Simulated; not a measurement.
**Simulated STM of V monolayer on Ir(111), started ferromagnetic**

What would an STM show on V monolayer on Ir(111), started ferromagnetic at several biases?

Method: plane-wave DFT, PBE, built-in PAW, in the first sound run; inputs show where later runs differ.

Most raw output is cut from this account.

## 1. The structure

The cell holds 10 atoms: 8 Ir and 2 V. Cell: a = 5.431 Å, b = 2.715 Å, c = 25.868 Å, α = 90.0°, β = 90.0°, γ = 60.0°. Vacuum lies along c.

## 2. Relaxing the slab

The structure is relaxed first, because levels and dipoles at a surface follow the positions of the outer atoms.

input.yaml

```yaml
crystal:
  lattice:
    - [5.4305800795, 0.0, 0.0]
    - [1.3576450199, 2.3515101531, 0.0]
    - [0.0, 0.0, 25.8681001348]
  atoms:
    - { symbol: Ir, position: [0.33333333, 0.66666667, 0.3285900378] }
    - { symbol: Ir, position: [0.83333333, 0.66666667, 0.3285900378] }
    - { symbol: Ir, position: [0.0, 0.0, 0.4142950189] }
    - { symbol: Ir, position: [0.5, 0.0, 0.4142950189] }
    - { symbol: Ir, position: [0.16666667, 0.33333333, 0.5] }
    - { symbol: Ir, position: [0.66666667, 0.33333333, 0.5] }
    - { symbol: Ir, position: [0.33333333, 0.66666667, 0.5857049811] }
    - { symbol: Ir, position: [0.83333333, 0.66666667, 0.5857049811] }
    - { symbol: V, position: [0.0, 0.0, 0.6714099622], spin: 3.0 }
    - { symbol: V, position: [0.5, 0.0, 0.6714099622], spin: 3.0 }
magnetization:
  spin_polarized: true
kpoints:
  mp_grid: { grid: [6, 12, 1] }
hamiltonian:
  xc: pbe
scf:
  occupations: { method: fermi_dirac, width: 0.1 }
  convergence: { dr2_threshold: 1.0e-08 }
efield:
  axis: 3
  dipole_correction: true
  ramp_position: 0.97
  ramp_width: 0.06
relax:
  f_tol: 0.015
  max_steps: 90
  constraints: [{ sites: [0, 1, 2, 3] }]
output:
  write_potential: true
  write_density: true
  volumetric_format: npy
```

Run with:

```sh
> dft run input.yaml --threads 4 --pin off --max-ram 6144MiB --backend cpu --events-out ev --progress --plain --runs-dir out
```

The job ended after 4.4 min (4 threads of Arm Neoverse V2, shared host; peak memory 1.8 GiB; 18 min of CPU time).

Relaxation path:

```
step  energy less that of the first step (eV)  largest force component (eV/Å)
   1                                   0.0000                          1.4076
   2                                  -0.1402                          0.4478
   3                                  -0.1667                          0.1046
   4                                  -0.1696                          0.0099
```

Forces are held to the 4 operations that the run works with; a distortion that breaks them can't arise in this run.

The atoms that moved most (Å):

```
atom     dx     dy      dz  length
 Ir7  0.000  0.000   0.115   0.115
 Ir8  0.000  0.000   0.115   0.115
 Ir5  0.000  0.000  -0.008   0.008
 Ir6  0.000  0.000  -0.008   0.008
```

Numbers from this step:

| Quantity | Value |
| --- | --- |
| energy at zero smearing | -101303.9085 eV |
| total moment | 0.8977 μB |
| work function, upper face | 4.717 eV |
| work function, lower face | 5.468 eV |
| dipole along the normal | 0.05298 e·Å |
| step between the vacuum levels | -0.7507 eV |

Site moment by atom:

```
atom  site moment (μB)
 Ir1            -0.008
 Ir2            -0.008
 Ir3            -0.005
 Ir4            -0.005
 Ir5            -0.007
 Ir6            -0.007
 Ir7            -0.024
 Ir8            -0.024
  V9             0.330
 V10             0.330
```

The relaxation took 4 steps and lowered the energy by 0.17 eV; the largest force on the free atoms ends at 0.0099 eV/Å.

The work function of the upper face is 4.72 eV.

## 3. Band densities for the images

This step: plane-wave DFT, PBE, built-in PAW; Tersoff-Hamann images.

In the Tersoff-Hamann model the current follows the density of the states between the Fermi level and the bias, at the tip's place. That density is a faint tail, so the mesh is dense, empty bands are added and converged tightly, and narrow windows give the spectrum.

input.yaml

```yaml
crystal:
  lattice:
    - [5.4305800795, 0.0, 0.0]
    - [1.3576450199, 2.3515101531, 0.0]
    - [0.0, 0.0, 25.8681001348]
  atoms:
    - { symbol: Ir, position: [0.33333333, 0.66666667, 0.3285900378] }
    - { symbol: Ir, position: [0.83333333, 0.66666667, 0.3285900378] }
    - { symbol: Ir, position: [0.0, 0.0, 0.4142950189] }
    - { symbol: Ir, position: [0.5, 0.0, 0.4142950189] }
    - { symbol: Ir, position: [0.1666666655, 0.3333333345, 0.4997075925] }
    - { symbol: Ir, position: [0.6666666655, 0.3333333345, 0.4997075925] }
    - { symbol: Ir, position: [0.3333333295, 0.6666666705, 0.5901673558] }
    - { symbol: Ir, position: [0.8333333295, 0.6666666705, 0.5901673558] }
    - { symbol: V, position: [-2.0e-09, 2.0e-09, 0.6712171632], spin: 3.0 }
    - { symbol: V, position: [0.499999998, 2.0e-09, 0.6712171632], spin: 3.0 }
magnetization:
  spin_polarized: true
kpoints:
  mp_grid: { grid: [12, 24, 1] }
hamiltonian:
  xc: pbe
scf:
  occupations: { method: fermi_dirac, width: 0.05 }
  convergence: { dr2_threshold: 1.0e-09 }
  n_extra_bands: 22
efield:
  axis: 3
  dipole_correction: true
  ramp_position: 0.97
  ramp_width: 0.06
output:
  band_densities:
    - { e_range: [-0.3, 0] }
    - { e_range: [-1.0, 0] }
    - { e_range: [-2.0, 0] }
    - { e_range: [0, 0.3] }
    - { e_range: [0, 1.0] }
    - { e_range: [0, 2.0] }
    - { e_range: [-2.0, -1.8] }
    - { e_range: [-1.8, -1.6] }
    - { e_range: [-1.6, -1.4] }
    - { e_range: [-1.4, -1.2] }
    - { e_range: [-1.2, -1.0] }
    - { e_range: [-1.0, -0.8] }
    - { e_range: [-0.8, -0.6] }
    - { e_range: [-0.6, -0.4] }
    - { e_range: [-0.4, -0.2] }
    - { e_range: [-0.2, 0.0] }
    - { e_range: [0.0, 0.2] }
    - { e_range: [0.2, 0.4] }
    - { e_range: [0.4, 0.6] }
    - { e_range: [0.6, 0.8] }
    - { e_range: [0.8, 1.0] }
    - { e_range: [1.0, 1.2] }
    - { e_range: [1.2, 1.4] }
    - { e_range: [1.4, 1.6] }
    - { e_range: [1.6, 1.8] }
    - { e_range: [1.8, 2.0] }
  band_residual_tolerance: 0.0001
  dos: { projected: true, e_range: [-5, 4] }
  write_potential: true
  write_density: true
  volumetric_format: npy
```

Elapsed: 9.2 min, on 4 threads; peak memory 5.3 GiB; 36 min of CPU time.

Numbers from this step:

```yaml
energy_at_zero_smearing: -101303.8889 eV
total_moment: 1.263 μB
work_function_upper_face: 4.574 eV
work_function_lower_face: 5.482 eV
dipole_along_the_normal: 0.06408 e·Å
decay_constant_at_minus_0p3_v: 1.179 Å⁻¹
decay_constant_at_minus_1_v: 1.148 Å⁻¹
decay_constant_at_minus_2_v: 1.175 Å⁻¹
decay_constant_at_plus_0p3_v: 1.071 Å⁻¹
decay_constant_at_plus_1_v: 1.088 Å⁻¹
decay_constant_at_plus_2_v: 1.087 Å⁻¹
step_between_the_vacuum_levels: -0.9080 eV
```

Tip height over the top atom over a1 and a2. Constant current at the density 7.681e-05 e/Å^3, sample bias -0.3 V.

Values in Å, 12 rows by 16 columns, each cell a mean:
```
3.465 3.470 3.486 3.503 3.512 3.508 3.493 3.476 3.465 3.470 3.486 3.503 3.512 3.508 3.493 3.476
3.473 3.473 3.486 3.502 3.514 3.513 3.503 3.487 3.473 3.473 3.486 3.502 3.514 3.513 3.503 3.487
3.484 3.481 3.488 3.502 3.515 3.517 3.511 3.498 3.484 3.481 3.488 3.502 3.515 3.517 3.511 3.498
3.497 3.492 3.495 3.504 3.515 3.519 3.517 3.509 3.497 3.492 3.495 3.504 3.515 3.519 3.517 3.509
3.506 3.501 3.502 3.506 3.514 3.518 3.518 3.514 3.506 3.501 3.502 3.506 3.514 3.518 3.518 3.514
3.511 3.508 3.508 3.509 3.512 3.515 3.515 3.514 3.511 3.508 3.508 3.509 3.512 3.515 3.515 3.514
3.509 3.511 3.512 3.511 3.510 3.508 3.508 3.508 3.509 3.511 3.512 3.511 3.510 3.508 3.508 3.508
3.503 3.508 3.512 3.512 3.508 3.503 3.499 3.498 3.503 3.508 3.512 3.512 3.508 3.503 3.499 3.498
3.493 3.502 3.510 3.512 3.507 3.498 3.490 3.487 3.493 3.502 3.510 3.512 3.507 3.498 3.490 3.487
3.479 3.492 3.504 3.511 3.507 3.496 3.483 3.475 3.479 3.492 3.504 3.511 3.507 3.496 3.483 3.475
3.469 3.482 3.497 3.508 3.508 3.498 3.482 3.469 3.469 3.482 3.497 3.508 3.508 3.498 3.482 3.469
3.463 3.474 3.491 3.506 3.510 3.501 3.485 3.469 3.463 3.474 3.491 3.506 3.510 3.501 3.485 3.469
```
Columns: a1 from 0 to 0.95; rows upwards: a2 from 0 to 0.95.

Tip height over the top atom over a1 and a2. Constant current at the density 3.707e-04 e/Å^3, sample bias -1 V.

Ten even steps from '0' (3.478 Å) to '9' (3.512 Å):
```
00257886310025788631
00257887520025788752
21257898632125789863
32357898753235789875
43357899864335789986
54457899875445789987
65567899986556789998
76667899987666789998
87777899988777789998
88778888888877888888
88888888888888888888
78888877777888887777
67888776666788877666
56788765555678876555
45788765334578876533
34678764323467876432
23578764212357876421
02468864200246886420
01367875200136787520
00357875300035787530
```
Columns: a1 from 0 to 0.95; rows upwards: a2 from 0 to 0.95.

Tip height over the top atom over a1 and a2. Constant current at the density 4.561e-04 e/Å^3, sample bias -2 V.

Ten even steps from '_' (3.476 Å) to '@' (3.512 Å):
```
____::++##%%%%**==..____::++##%%%%**==..
____::++##%%%%##++::____::++##%%%%##++::
....::++##%%@@%%**--....::++##%%@@%%**--
--::--++##%%@@%%##++--::--++##%%@@%%##++
==----++##%%@@@@%%**==----++##%%@@@@%%**
++++++++##%%@@@@%%##++++++++##%%@@@@%%##
****++**##%%@@@@@@%%****++**##%%@@@@@@%%
%%##**##%%%%@@@@@@%%%%##**##%%%%@@@@@@%%
%%%%####%%%%@@@@@@@@%%%%####%%%%@@@@@@@@
%%%%%%%%%%%%%%%%%%%%%%%%%%%%%%%%%%%%%%%%
%%%%%%%%%%%%%%%%%%%%%%%%%%%%%%%%%%%%%%%%
%%%%%%@@%%%%%%######%%%%%%@@%%%%%%######
**%%%%@@@@%%##********%%%%@@@@%%##******
++##%%@@@@%%##++++++++##%%@@@@%%##++++++
==**##%%@@%%**++==--==**##%%@@%%**++==--
--++**%%%%%%**++--::--++**%%%%%%**++--::
..--++##%%%%**==::....--++##%%%%**==::..
__::++##%%%%##++::____::++##%%%%##++::__
__..--**%%%%##++::____..--**%%%%##++::__
____--++%%%%%%++--______--++%%%%%%++--__
```
Columns: a1 from 0 to 0.95; rows upwards: a2 from 0 to 0.95.

Tip height over the top atom over a1 and a2. Constant current at the density 5.649e-04 e/Å^3, sample bias -2 V, tip polarisation 0.4 along the up spin.

Ten even steps from '0' (3.479 Å) to '9' (3.511 Å):
```
00257886410025788641
00257887520025788752
11257898631125789863
32357999753235799975
43357999864335799986
54457999975445799997
65567899986556789998
76667899987666789998
87778899998777889999
88888889988888888998
88888888888888888888
78898877777889887777
67899876666789987666
56899865555689986555
45789865434578986543
34688864323468886432
13578864211357886421
02468864200246886420
01368875200136887520
00357875300035787530
```
Columns: a1 from 0 to 0.95; rows upwards: a2 from 0 to 0.95.

Density over a1 and a2. Constant height 3.5 Å over the top atom, sample bias -1 V, tip polarisation 0.4 along the up spin.

Values in units of 1e-4 e/Å³, 12 rows by 16 columns, each cell a mean:
```
4.5 4.5 4.6 4.7 4.7 4.7 4.6 4.6 4.5 4.5 4.6 4.7 4.7 4.7 4.6 4.6
4.5 4.5 4.6 4.7 4.7 4.7 4.7 4.6 4.5 4.5 4.6 4.7 4.7 4.7 4.7 4.6
4.6 4.6 4.6 4.7 4.8 4.8 4.7 4.7 4.6 4.6 4.6 4.7 4.8 4.8 4.7 4.7
4.7 4.6 4.6 4.7 4.8 4.8 4.8 4.7 4.7 4.6 4.6 4.7 4.8 4.8 4.8 4.7
4.7 4.7 4.7 4.7 4.7 4.8 4.8 4.7 4.7 4.7 4.7 4.7 4.7 4.8 4.8 4.7
4.7 4.7 4.7 4.7 4.7 4.8 4.8 4.7 4.7 4.7 4.7 4.7 4.7 4.8 4.8 4.7
4.7 4.7 4.7 4.7 4.7 4.7 4.7 4.7 4.7 4.7 4.7 4.7 4.7 4.7 4.7 4.7
4.7 4.7 4.7 4.7 4.7 4.7 4.7 4.7 4.7 4.7 4.7 4.7 4.7 4.7 4.7 4.7
4.6 4.7 4.7 4.7 4.7 4.7 4.6 4.6 4.6 4.7 4.7 4.7 4.7 4.7 4.6 4.6
4.6 4.6 4.7 4.7 4.7 4.7 4.6 4.6 4.6 4.6 4.7 4.7 4.7 4.7 4.6 4.6
4.5 4.6 4.7 4.7 4.7 4.7 4.6 4.5 4.5 4.6 4.7 4.7 4.7 4.7 4.6 4.5
4.5 4.5 4.6 4.7 4.7 4.7 4.6 4.5 4.5 4.5 4.6 4.7 4.7 4.7 4.6 4.5
```
Columns: a1 from 0 to 0.95; rows upwards: a2 from 0 to 0.95.

The local density of states 4 A over the top atom by energy, zero at the Fermi level; values in e/(Å³ eV):

```
energy (eV)  mean over the cell  over the first top atom  over the second top atom  over V (atom 9)  over Ir (atom 7)
      -1.90              1.1e-5                   1.1e-5                    1.1e-5           1.1e-5            1.1e-5
      -1.70              1.8e-5                   1.7e-5                    1.7e-5           1.7e-5            1.8e-5
      -1.50              1.6e-5                   1.6e-5                    1.6e-5           1.6e-5            1.7e-5
      -1.30              3.6e-5                   3.5e-5                    3.5e-5           3.5e-5            3.7e-5
      -1.10              3.5e-5                   3.3e-5                    3.3e-5           3.3e-5            3.6e-5
      -0.90              1.4e-5                   1.2e-5                    1.2e-5           1.2e-5            1.4e-5
      -0.70              1.0e-4                   1.0e-4                    1.0e-4           1.0e-4            1.0e-4
      -0.50              2.8e-4                   2.7e-4                    2.7e-4           2.7e-4            2.8e-4
      -0.30              1.2e-4                   1.2e-4                    1.2e-4           1.2e-4            1.2e-4
      -0.10              7.8e-5                   7.4e-5                    7.4e-5           7.4e-5            8.0e-5
       0.10              4.5e-4                   4.4e-4                    4.4e-4           4.4e-4            4.5e-4
       0.30              1.3e-4                   1.3e-4                    1.3e-4           1.3e-4            1.3e-4
       0.50              6.7e-5                   6.5e-5                    6.5e-5           6.5e-5            6.7e-5
       0.70              8.9e-5                   8.9e-5                    8.9e-5           8.9e-5            8.8e-5
       0.90              1.1e-4                   1.1e-4                    1.1e-4           1.1e-4            1.1e-4
       1.10              9.5e-5                   1.0e-4                    1.0e-4           1.0e-4            9.1e-5
       1.30              8.0e-5                   8.7e-5                    8.7e-5           8.7e-5            7.6e-5
       1.50              9.5e-5                   1.1e-4                    1.1e-4           1.1e-4            8.9e-5
       1.70              8.3e-5                   9.5e-5                    9.5e-5           9.5e-5            7.7e-5
       1.90              9.0e-5                   1.0e-4                    1.0e-4           1.0e-4            8.5e-5
```

Table of spin polarisation of the vacuum states at 4 A by energy, zero at the Fermi level:

```
energy (eV)  mean over the cell  over the first top atom  over the second top atom  over V (atom 9)  over Ir (atom 7)
      -1.90               0.822                    0.827                     0.827            0.827             0.826
      -1.70               0.593                    0.588                     0.588            0.588             0.595
      -1.50               0.245                    0.230                     0.230            0.230             0.247
      -1.30               0.879                    0.880                     0.880            0.880             0.880
      -1.10              -0.404                   -0.429                    -0.429           -0.429            -0.394
      -0.90             -0.0465                  -0.0742                   -0.0742          -0.0742           -0.0232
      -0.70               0.738                    0.752                     0.752            0.752             0.732
      -0.50               0.886                    0.890                     0.890            0.890             0.884
      -0.30               0.820                    0.832                     0.832            0.832             0.813
      -0.10              -0.170                   -0.159                    -0.159           -0.159            -0.175
       0.10              -0.899                   -0.903                    -0.903           -0.903            -0.895
       0.30              -0.409                   -0.395                    -0.395           -0.395            -0.418
       0.50               0.369                    0.414                     0.414            0.414             0.344
       0.70              -0.213                   -0.195                    -0.195           -0.195            -0.227
       0.90             0.00822                   0.0260                    0.0260           0.0260          -0.00544
       1.10               0.129                    0.153                     0.153            0.153             0.112
       1.30              0.0433                   0.0761                    0.0761           0.0761            0.0313
       1.50              -0.207                   -0.147                    -0.147           -0.147            -0.237
       1.70              -0.140                   -0.110                    -0.110           -0.110            -0.168
       1.90               0.180                    0.171                     0.171            0.171             0.210
```

States from 0 to 2 eV. Planar mean of the window's density against height over the top atom:

```
height over the top atom (Å)  planar mean of the window's density (e/Å³)
                        1.50                                      0.0425
                        1.75                                      0.0272
                        2.00                                      0.0169
                        2.25                                      0.0103
                        2.50                                     0.00620
                        2.75                                     0.00370
                        3.00                                     0.00219
                        3.25                                     0.00129
                        3.50                                      7.6e-4
                        3.75                                      4.4e-4
                        4.00                                      2.6e-4
                        4.25                                      1.5e-4
                        4.50                                      8.6e-5
                        4.75                                      4.9e-5
                        5.00                                      2.8e-5
                        5.25                                      1.6e-5
                        5.50                                      9.3e-6
                        5.75                                      5.3e-6
                        6.00                                      3.1e-6
                        6.25                                      1.7e-6
                        6.50                                      1.0e-6
                        6.75                                      5.7e-7
                        7.00                                      3.3e-7
```

Projected DOS per atom over height of the atomic layer and energy from the Fermi level. Layers: Ir2 Ir2 Ir2 Ir2 V2 from below.

Ten even steps from '0' (0.17 states/eV) to '9' (2.91 states/eV), each cell a mean:
```
00000
00001
00002
00003
00018
00129
11227
34324
44424
43217
42217
32226
53344
42332
42342
31231
52330
74430
44450
44550
22240
33450
```
Columns: height of the atomic layer (Å) from 8.5 to 17.4 (not evenly spaced); rows upwards: energy from the Fermi level (eV) from -4.97 to 3.92.

Site moment by atom:

```
atom  site moment (μB)
 Ir1            -0.023
 Ir2            -0.023
 Ir3            -0.014
 Ir4            -0.014
 Ir5            -0.005
 Ir6            -0.005
 Ir7            -0.025
 Ir8            -0.025
  V9             0.461
 V10             0.461
```

Spin density in the ca plane at fractional y = 0.000, with atoms of Ir and V within 0.2 Å of it.

Ten even steps from '0' (-0.01 e/Å³) to '9' (0.49 e/Å³), each cell a mean:
```
00000000000000000000000157310000000000000000
00000000000000000000000011110000000000000000
00000000000000000000000000000000000000000000
00000000000000000000000000000000000000000000
00000000000000000000000000100000000000000000
00000000000000000000000134210000000000000000
00000000000000000000000279410000000000000000
00000000000000000000000157310000000000000000
00000000000000000000000011110000000000000000
00000000000000000000000000000000000000000000
00000000000000000000000000000000000000000000
00000000000000000000000000100000000000000000
00000000000000000000000134210000000000000000
00000000000000000000000279410000000000000000
```
Columns run along c (16.0 Å, from fractional 0.32 to 0.94 of the cell), rows up along a (5.4 Å). Atoms in or near the plane, at fractional coordinates: Ir at (0.41, 0.00), Ir at (0.41, 0.50), V at (0.67, 0.00), V at (0.67, 0.50).

Band density in the ca plane at fractional y = 0.000, with atoms of Ir and V within 0.2 Å of it.

Ten steps, logarithmic in the rise over the least value, from '0' (0.00 Å⁻³) to '9' (0.48 Å⁻³), each cell a mean:
```
11113566641111100011112589742100000000000000
33212455531233321122222366542110000000000000
44421123211344431134322234433210000000000000
45431112101455431134422234433210000000000000
44321344321344321123322345543110000000000000
22112566641122210112112478642100000000000000
11112566541001000000012589742100000000000000
11113566641111100011112589742100000000000000
33212455531233321122222366542110000000000000
44421123211344431134322234433210000000000000
45431112101455431134422234433210000000000000
44321344321344321123322345543110000000000000
22112566641122210112112478642100000000000000
11112566541001000000012589742100000000000000
```
Columns run along c (16.0 Å, from fractional 0.32 to 0.94 of the cell), rows up along a (5.4 Å). Atoms in or near the plane, at fractional coordinates: Ir at (0.41, 0.00), Ir at (0.41, 0.50), V at (0.67, 0.00), V at (0.67, 0.50).

(Continued in part 2 of 2.)

[Logs are printed without paths, hosts, clocks, repeated set-up lines and the standing remarks that a program may print on its own settings, such as how far it seeks lower states.]

[Hosts, paths, dates, database ids (printed as entryN), source tags and the programs' standing remarks are cut or masked in the printed files.]
